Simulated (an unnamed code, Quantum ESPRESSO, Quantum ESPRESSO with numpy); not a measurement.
# GeBr2 (invented, CdI2 type): band edges in two programs, part 2 of 4

How far can the band-edge numbers of GeBr2 (invented, CdI2 type) be trusted? Compute them twice, with different programs.

Quantum ESPRESSO 7.5 and the unnamed code; DFT LDA, scalar-relativistic, plane waves, PseudoDojo norm-conserving pseudopotentials.

So far, gap on the ground-state mesh (eV): step 2 (ground state, Quantum ESPRESSO) 1.85.

## Step 3: Bands over the whole zone, Quantum ESPRESSO

Transport needs the bands over the whole zone. They are solved at fixed density on 18×18×8 points, with empty bands.

File nscf.in:

```
&CONTROL
  verbosity = 'high'
  calculation = 'nscf'
  prefix      = 'x'
  outdir      = './tmp'
  pseudo_dir  = './pseudo'
/
&SYSTEM
  nbnd = 23
  ibrav       = 0
  nat         = 3
  ntyp        = 2
  ecutwfc     = 78.0
  occupations = 'fixed'
/
&ELECTRONS
  diago_full_acc = .true.
  diago_thr_init = 1.0d-9
  conv_thr         = 1.0d-12
  mixing_beta      = 0.7
  electron_maxstep = 100
/
ATOMIC_SPECIES
 Ge     72.6300  Ge.upf
 Br     79.9040  Br.upf
CELL_PARAMETERS angstrom
     3.915731588    0.000000000    0.000000000
    -1.957865794    3.391123029    0.000000000
     0.000000000    0.000000000    6.112872137
ATOMIC_POSITIONS crystal
 Ge     0.000000000   0.000000000   0.000000000
 Br     0.333333333   0.666666667   0.261460147
 Br     0.666666667   0.333333333   0.738539853
K_POINTS automatic
 18 18 8 0 0 0
```

The run is started by

```console
OMP_NUM_THREADS=1 mpirun -n 4 pw.x -nk 4 -in nscf.in > nscf.out
```

The log of the run:

```text
[banner, memory and clock lines left out]
Program PWSCF v.7.5

     Atomic positions and unit cell read from directory:
     ./tmp/x.save/

     Message from routine setup:
     using ibrav=0 with symmetry is DISCOURAGED, use correct ibrav instead

     G-vector sticks info

     bravais-lattice index     =            0
     lattice parameter (alat)  =       7.3997  a.u.
     unit-cell volume          =     547.7702 (a.u.)^3
     number of atoms/cell      =            3
     number of atomic types    =            2
     number of electrons       =        28.00
     number of Kohn-Sham states=           23
     kinetic-energy cutoff     =      78.0000  Ry
     charge density cutoff     =     312.0000  Ry
     Exchange-correlation= SLA  PW   NOGX NOGC
                           (   1   4   0   0   0   0   0)

     celldm(1)=   7.399660  celldm(2)=   0.000000  celldm(3)=   0.000000
     celldm(4)=   0.000000  celldm(5)=   0.000000  celldm(6)=   0.000000

     crystal axes: (cart. coord. in units of alat)
               a(1) = (   1.000000   0.000000   0.000000 )
               a(2) = (  -0.500000   0.866025   0.000000 )
               a(3) = (   0.000000   0.000000   1.561106 )

     reciprocal axes: (cart. coord. in units 2 pi/alat)
               b(1) = (  1.000000  0.577350 -0.000000 )
               b(2) = (  0.000000  1.154701  0.000000 )
               b(3) = (  0.000000 -0.000000  0.640571 )

     PseudoPot. # 1 for Ge read from file:
     ./pseudo/Ge.upf
     Pseudo is Norm-conserving + core correction, Zval = 14.0
     Using radial grid of 1524 points,  6 beta functions with:
                l(1) =   0
                l(2) =   0
                l(3) =   1
                l(4) =   1
                l(5) =   2
                l(6) =   2

     PseudoPot. # 2 for Br read from file:
     ./pseudo/Br.upf
     Pseudo is Norm-conserving + core correction, Zval =  7.0
     Using radial grid of 1084 points,  6 beta functions with:
                l(1) =   0
                l(2) =   0
                l(3) =   1
                l(4) =   1
                l(5) =   2
                l(6) =   2

     atomic species   valence    mass     pseudopotential
     Ge               14.00    72.63000     Ge( 1.00)
     Br                7.00    79.90400     Br( 1.00)

     12 Sym. Ops., with inversion, found

   Cartesian axes

     site n.     atom                  positions (alat units)
         1        Ge     tau(   1) = (   0.0000000   0.0000000   0.0000000  )
         2        Br     tau(   2) = (  -0.0000000   0.5773503   0.4081670  )
         3        Br     tau(   3) = (   0.5000000   0.2886751   1.1529390  )

   Crystallographic axes

     site n.     atom                  positions (cryst. coord.)
         1        Ge     tau(   1) = (  0.0000000  0.0000000  0.0000000  )
         2        Br     tau(   2) = (  0.3333333  0.6666667  0.2614601  )
         3        Br     tau(   3) = (  0.6666667  0.3333333  0.7385399  )

     number of k points=   266
                       cart. coord. in units 2pi/alat
        k(    1) = (   0.0000000   0.0000000   0.0000000), wk =   0.0007716
        k(    2) = (   0.0000000   0.0000000   0.0800714), wk =   0.0015432
        k(    3) = (   0.0000000   0.0000000   0.1601429), wk =   0.0015432
        k(    4) = (   0.0000000   0.0000000   0.2402143), wk =   0.0015432
        k(    5) = (   0.0000000   0.0000000  -0.3202857), wk =   0.0007716
        k(    6) = (   0.0000000   0.0641500   0.0000000), wk =   0.0046296
        [...]

                       cryst. coord.
        k(    1) = (   0.0000000   0.0000000   0.0000000), wk =   0.0007716
        k(    2) = (   0.0000000   0.0000000   0.1250000), wk =   0.0015432
        k(    3) = (   0.0000000   0.0000000   0.2500000), wk =   0.0015432
        k(    4) = (   0.0000000   0.0000000   0.3750000), wk =   0.0015432
        k(    5) = (   0.0000000   0.0000000  -0.5000000), wk =   0.0007716
        k(    6) = (   0.0000000   0.0555556   0.0000000), wk =   0.0046296
        [...]

     Dense  grid:    50921 G-vectors     FFT dimensions: (  45,  45,  72)

     The potential is recalculated from file :
     ./tmp/x.save/charge-density

     Starting wfcs are   17 randomized atomic wfcs +    6 random wfcs

     Band Structure Calculation
     Davidson diagonalization with overlap

     Computing kpt #:     1  of    67 on this pool

     Computing kpt #:     2  of    67 on this pool

     Computing kpt #:     3  of    67 on this pool

     Computing kpt #:     4  of    67 on this pool

     Computing kpt #:     5  of    67 on this pool

     Computing kpt #:     6  of    67 on this pool

     Computing kpt #:     7  of    67 on this pool

     Computing kpt #:     8  of    67 on this pool

     Computing kpt #:     9  of    67 on this pool

     Computing kpt #:    10  of    67 on this pool

     Computing kpt #:    11  of    67 on this pool

     Computing kpt #:    12  of    67 on this pool

     Computing kpt #:    13  of    67 on this pool

     Computing kpt #:    14  of    67 on this pool

     Computing kpt #:    15  of    67 on this pool

     Computing kpt #:    16  of    67 on this pool

[...]
Computing kpt #:    60  of    67 on this pool

     Computing kpt #:    61  of    67 on this pool

     Computing kpt #:    62  of    67 on this pool

     Computing kpt #:    63  of    67 on this pool

     Computing kpt #:    64  of    67 on this pool

     Computing kpt #:    65  of    67 on this pool

     Computing kpt #:    66  of    67 on this pool

     Computing kpt #:    67  of    67 on this pool

     ethr =  1.00E-09,  avg # of iterations = 33.3

     End of band structure calculation

          k = 0.0000 0.0000 0.0000 (  6381 PWs)   bands (ev):

   -19.5625 -19.5625 -19.5598 -19.5573 -19.5573 -10.5859  -9.7099  -2.7247
     2.9560   2.9560   2.9745   2.9745   3.2542   3.2829   6.9020   8.0820
     8.0820  12.0511  12.9862  13.6598  13.6598  13.9218  14.8498

          k = 0.0000 0.0000 0.0801 (  6399 PWs)   bands (ev):

   -19.5625 -19.5625 -19.5598 -19.5573 -19.5573 -10.5625  -9.7437  -2.6729
     2.7294   2.9096   2.9096   3.0269   3.0269   3.7911   6.8574   8.0504
     8.0504  12.1256  12.8398  13.5333  13.5333  14.2105  15.0132

          k = 0.0000 0.0000 0.1601 (  6368 PWs)   bands (ev):

   -19.5625 -19.5625 -19.5598 -19.5573 -19.5573 -10.4971  -9.8342  -2.5422
     2.2378   2.8677   2.8677   3.0836   3.0836   4.2457   6.7427   7.9758
     7.9758  12.1302  12.9116  13.2941  13.2941  14.6941  15.4726

          k = 0.0000 0.0000 0.2402 (  6410 PWs)   bands (ev):

   -19.5625 -19.5625 -19.5598 -19.5573 -19.5573 -10.4084  -9.9474  -2.4022
     1.8784   2.8414   2.8414   3.1247   3.1247   4.5747   6.6133   7.9036
     7.9036  11.9941  13.1075  13.1075  13.3720  14.8622  15.1924

     [... levels at further points cut ...]
          k =-0.2778 0.5453-0.2402 (  6343 PWs)   bands (ev):

   -19.5652 -19.5629 -19.5579 -19.5566 -19.5555  -9.6471  -9.6050  -3.1316
     0.2379   0.4652   0.9136   2.8244   3.0201   4.5121   8.0691   8.3322
     9.1041  12.2231  13.1307  13.7071  14.6043  15.1410  15.4966

     highest occupied, lowest unoccupied level (ev):     4.7003    6.5534

     XML data file, pseudopotentials, collected wavefunctions
```

Numbers from this step:

```yaml
gap_on_the_band_mesh: 1.853 eV
```

## Step 4: Effective masses, Quantum ESPRESSO

Central differences along 13 directions give the curvature at each extremum. Two step lengths are used, which the caption names.

bands.in, as its differences from nscf.in of step 3:

```diff
@@ -2,3 +2,3 @@
   verbosity = 'high'
-  calculation = 'nscf'
+  calculation = 'bands'
   prefix      = 'x'
@@ -33,3 +33,12 @@
  Br     0.666666667   0.333333333   0.738539853
-K_POINTS automatic
- 18 18 8 0 0 0
+K_POINTS crystal
+ 265
+   0.000000000  0.000000000 -0.500000000 1
+   0.024928322 -0.012464161 -0.500000000 1
+   0.000000000  0.021588560 -0.500000000 1
+   0.000000000  0.000000000 -0.461084247 1
+   0.017626985  0.006451924 -0.500000000 1
+   0.017626985 -0.024078910 -0.500000000 1
+   0.017626985 -0.008813493 -0.472482407 1
+   0.017626985 -0.008813493 -0.527517593 1
+      [... 257 more points cut here ...]
```

The run is started by

```console
OMP_NUM_THREADS=1 mpirun -n 4 pw.x -nk 4 -in bands.in > bands.out
```

The log of the run:

```text
[banner, memory and clock lines left out]
Program PWSCF v.7.5

     Atomic positions and unit cell read from directory:
     ./tmp/x.save/

     Message from routine setup:
     using ibrav=0 with symmetry is DISCOURAGED, use correct ibrav instead

     G-vector sticks info

     bravais-lattice index     =            0
     lattice parameter (alat)  =       7.3997  a.u.
     unit-cell volume          =     547.7702 (a.u.)^3
     number of atoms/cell      =            3
     number of atomic types    =            2
     number of electrons       =        28.00
     number of Kohn-Sham states=           23
     kinetic-energy cutoff     =      78.0000  Ry
     charge density cutoff     =     312.0000  Ry
     Exchange-correlation= SLA  PW   NOGX NOGC
                           (   1   4   0   0   0   0   0)

     celldm(1)=   7.399660  celldm(2)=   0.000000  celldm(3)=   0.000000
     celldm(4)=   0.000000  celldm(5)=   0.000000  celldm(6)=   0.000000

     crystal axes: (cart. coord. in units of alat)
               a(1) = (   1.000000   0.000000   0.000000 )
               a(2) = (  -0.500000   0.866025   0.000000 )
               a(3) = (   0.000000   0.000000   1.561106 )

     reciprocal axes: (cart. coord. in units 2 pi/alat)
               b(1) = (  1.000000  0.577350 -0.000000 )
               b(2) = (  0.000000  1.154701  0.000000 )
               b(3) = (  0.000000 -0.000000  0.640571 )

     PseudoPot. # 1 for Ge read from file:
     ./pseudo/Ge.upf
     Pseudo is Norm-conserving + core correction, Zval = 14.0
     Using radial grid of 1524 points,  6 beta functions with:
                l(1) =   0
                l(2) =   0
                l(3) =   1
                l(4) =   1
                l(5) =   2
                l(6) =   2

     PseudoPot. # 2 for Br read from file:
     ./pseudo/Br.upf
     Pseudo is Norm-conserving + core correction, Zval =  7.0
     Using radial grid of 1084 points,  6 beta functions with:
                l(1) =   0
                l(2) =   0
                l(3) =   1
                l(4) =   1
                l(5) =   2
                l(6) =   2

     atomic species   valence    mass     pseudopotential
     Ge               14.00    72.63000     Ge( 1.00)
     Br                7.00    79.90400     Br( 1.00)

     12 Sym. Ops., with inversion, found

   Cartesian axes

     site n.     atom                  positions (alat units)
         1        Ge     tau(   1) = (   0.0000000   0.0000000   0.0000000  )
         2        Br     tau(   2) = (  -0.0000000   0.5773503   0.4081670  )
         3        Br     tau(   3) = (   0.5000000   0.2886751   1.1529390  )

   Crystallographic axes

     site n.     atom                  positions (cryst. coord.)
         1        Ge     tau(   1) = (  0.0000000  0.0000000  0.0000000  )
         2        Br     tau(   2) = (  0.3333333  0.6666667  0.2614601  )
         3        Br     tau(   3) = (  0.6666667  0.3333333  0.7385399  )

     number of k points=   265
                       cart. coord. in units 2pi/alat
        k(    1) = (   0.0000000   0.0000000  -0.3202857), wk =   0.0075472
        k(    2) = (   0.0249283   0.0000000  -0.3202857), wk =   0.0075472
        k(    3) = (   0.0000000   0.0249283  -0.3202857), wk =   0.0075472
        k(    4) = (   0.0000000   0.0000000  -0.2953574), wk =   0.0075472
        k(    5) = (   0.0176270   0.0176270  -0.3202857), wk =   0.0075472
        k(    6) = (   0.0176270  -0.0176270  -0.3202857), wk =   0.0075472
        [...]

                       cryst. coord.
        k(    1) = (   0.0000000   0.0000000  -0.5000000), wk =   0.0075472
        k(    2) = (   0.0249283  -0.0124642  -0.5000000), wk =   0.0075472
        k(    3) = (   0.0000000   0.0215886  -0.5000000), wk =   0.0075472
        k(    4) = (   0.0000000   0.0000000  -0.4610842), wk =   0.0075472
        k(    5) = (   0.0176270   0.0064519  -0.5000000), wk =   0.0075472
        k(    6) = (   0.0176270  -0.0240789  -0.5000000), wk =   0.0075472
        [...]

     Dense  grid:    50921 G-vectors     FFT dimensions: (  45,  45,  72)

     The potential is recalculated from file :
     ./tmp/x.save/charge-density

     Starting wfcs are   17 randomized atomic wfcs +    6 random wfcs

     Band Structure Calculation
     Davidson diagonalization with overlap

     Computing kpt #:     1  of    67 on this pool

     Computing kpt #:     2  of    67 on this pool

     Computing kpt #:     3  of    67 on this pool

     Computing kpt #:     4  of    67 on this pool

     Computing kpt #:     5  of    67 on this pool

     Computing kpt #:     6  of    67 on this pool

     Computing kpt #:     7  of    67 on this pool

     Computing kpt #:     8  of    67 on this pool

     Computing kpt #:     9  of    67 on this pool

     Computing kpt #:    10  of    67 on this pool

     Computing kpt #:    11  of    67 on this pool

     Computing kpt #:    12  of    67 on this pool

     Computing kpt #:    13  of    67 on this pool

     Computing kpt #:    14  of    67 on this pool

     Computing kpt #:    15  of    67 on this pool

     Computing kpt #:    16  of    67 on this pool

[...]
Computing kpt #:    60  of    67 on this pool

     Computing kpt #:    61  of    67 on this pool

     Computing kpt #:    62  of    67 on this pool

     Computing kpt #:    63  of    67 on this pool

     Computing kpt #:    64  of    67 on this pool

     Computing kpt #:    65  of    67 on this pool

     Computing kpt #:    66  of    67 on this pool

     Computing kpt #:    67  of    67 on this pool

     ethr =  1.00E-09,  avg # of iterations = 27.8

     End of band structure calculation

          k = 0.0000 0.0000-0.3203 (  6416 PWs)   bands (ev):

   -19.5625 -19.5625 -19.5598 -19.5573 -19.5573 -10.3558 -10.0099  -2.3409
     1.7438   2.8326   2.8326   3.1398   3.1398   4.7003   6.5534   7.8743
     7.8743  11.9337  13.0399  13.0399  13.7262  14.5563  15.2389

          k = 0.0249 0.0000-0.3203 (  6410 PWs)   bands (ev):

   -19.5625 -19.5624 -19.5598 -19.5573 -19.5573 -10.3534 -10.0083  -2.3436
     1.7452   2.8175   2.8254   3.1181   3.1383   4.6987   6.5791   7.8822
     7.8826  11.9445  12.9835  13.0515  13.7359  14.5632  15.2652

          k = 0.0000 0.0249-0.3203 (  6402 PWs)   bands (ev):

   -19.5625 -19.5624 -19.5598 -19.5573 -19.5573 -10.3534 -10.0083  -2.3436
     1.7452   2.8173   2.8256   3.1180   3.1384   4.6987   6.5791   7.8822
     7.8826  11.9445  12.9835  13.0515  13.7359  14.5632  15.2652

          k = 0.0000 0.0000-0.2954 (  6410 PWs)   bands (ev):

   -19.5625 -19.5625 -19.5598 -19.5573 -19.5573 -10.3620 -10.0027  -2.3472
     1.7572   2.8334   2.8334   3.1383   3.1383   4.6876   6.5597   7.8773
     7.8773  11.9398  13.0465  13.0465  13.6781  14.6018  15.2317

     [... levels at further points cut ...]
          k = 0.3621 0.5486-0.3491 (  6341 PWs)   bands (ev):

   -19.5648 -19.5633 -19.5576 -19.5567 -19.5557  -9.6289  -9.6117  -3.1278
     0.2528   0.3431   0.7997   3.0246   3.0755   4.6121   8.0437   8.0880
     9.0522  12.5783  13.1087  13.8255  14.3383  15.0488  15.1724

     XML data file, pseudopotentials, collected wavefunctions
```

Numbers from this step:

```
gap                             : 1.853 eV
least direct gap at the extrema : 1.853 eV
```

Principal masses from central differences at 0.008 and 0.03 1/Å; none where several bands meet, where no mass tensor could be fitted or where the gap at the point is too small for a parabola; 0.04 and 0.08 1/Å away from Γ, extrapolated to zero step, since the plane-wave count jumps with k. Band extrema:

```csv
band,point,k1,k2,k3,valleys in the zone,degeneracy,E - E_VBM (eV),direct gap there (eV),m1 (m_e),m2 (m_e),m3 (m_e),DOS mass of one valley (m_e),conductivity mass (m_e),non-parabolicity (1/eV)
conduction,A,0,0,-0.5,1,1,1.853,1.853,0.234,0.234,0.957,0.374,0.312,-
conduction,"(0,0.21,-0.16)",0,0.2133,-0.1554,6,1,2.453,2.505,0.228,0.487,1.16,0.504,0.41,-
conduction,M,0,0.5,0,3,1,2.701,3.356,0.225,0.577,52.9,1.9,0.484,-
valence,A,0,0,-0.5,1,1,0,1.853,0.481,3.97,3.98,1.96,1.16,-
valence,H,0.3333,0.3333,-0.5,2,1,-0.0516,3.383,0.535,0.799,0.799,0.699,0.686,-
```

Cartesian directions of the cell. Directional masses, by row:

```csv
band,point,branch from the edge,offset from the edge (eV),m along 100 (m_e),m along 010 (m_e),m along 001 (m_e),m along 110 (m_e),m along 101 (m_e),m along 011 (m_e),m along 111 (m_e)
conduction,A,1,0,0.234,0.234,0.957,0.234,0.376,0.376,0.312
conduction,"(0,0.21,-0.16)",1,0,0.228,0.914,0.548,0.364,0.322,1.01,0.471
conduction,M,1,0,0.225,7.33,0.619,0.437,0.33,2.26,0.563
valence,A,1,0,3.96,3.97,0.48,3.96,0.858,0.859,1.16
valence,H,1,0,0.799,0.799,0.534,0.799,0.641,0.641,0.686
```

The refined gap is 1.853 eV, within a few meV of the value on the ground-state mesh.

## Step 5: Transport from the interpolated bands, Quantum ESPRESSO

Boltzmann transport with one relaxation time: doping only moves the chemical potential, and τ drops out of the Seebeck and Hall coefficients.

This step: DFT LDA, scalar-relativistic, plane waves, PseudoDojo norm-conserving pseudopotentials (Quantum ESPRESSO with numpy post-processing).

This step gave:

```yaml
hole_density_of_states_mass_at_300_k: 2.55 m_e, all valleys
electron_density_of_states_mass_at_300_k: 0.392 m_e, all valleys; rough where light
gap_used: 1.853 eV
```

Mean of the diagonal. The Seebeck coefficient by n-type doping:

```csv
n-type doping (cm^-3),300 K (μV/K),600 K (μV/K),900 K (μV/K)
1.0e17,-570,-666,-728
1.0e18,-373,-468,-530
3.0e18,-281,-375,-436
1.0e19,-186,-275,-334
3.0e19,-114,-189,-245
1.0e20,-58.3,-111,-159
3.0e20,-30.7,-63.4,-104
1.0e21,-32,-68.3,-98.4
```

Mean of the diagonal. Table of Seebeck coefficient by p-type doping:

```csv
p-type doping (cm^-3),300 K (μV/K),600 K (μV/K),900 K (μV/K)
1.0e17,880,969,1010
1.0e18,682,771,813
3.0e18,587,676,718
1.0e19,484,572,615
3.0e19,391,478,520
1.0e20,291,375,416
3.0e20,204,282,323
1.0e21,117,185,221
```

Settings: bands on 18×18×8 points, 1515 star functions (5 a point), sums on 90×90×50; no shift of the gap.

The thermal density-of-states mass of electrons, 0.39 mₑ, agrees with 0.37 mₑ from the curvature and the valley count.

[end of part 2 of 4]

[Launcher and loader lines and one remark on files are left out of these logs.]

[Logs are printed without paths, hosts, clocks, repeated set-up lines and the standing remarks that a program may print on its own settings, such as how far it seeks lower states.]

[Hosts, paths, dates, database ids (printed as entryN), source tags and the programs' standing remarks are cut or masked in the printed files.]
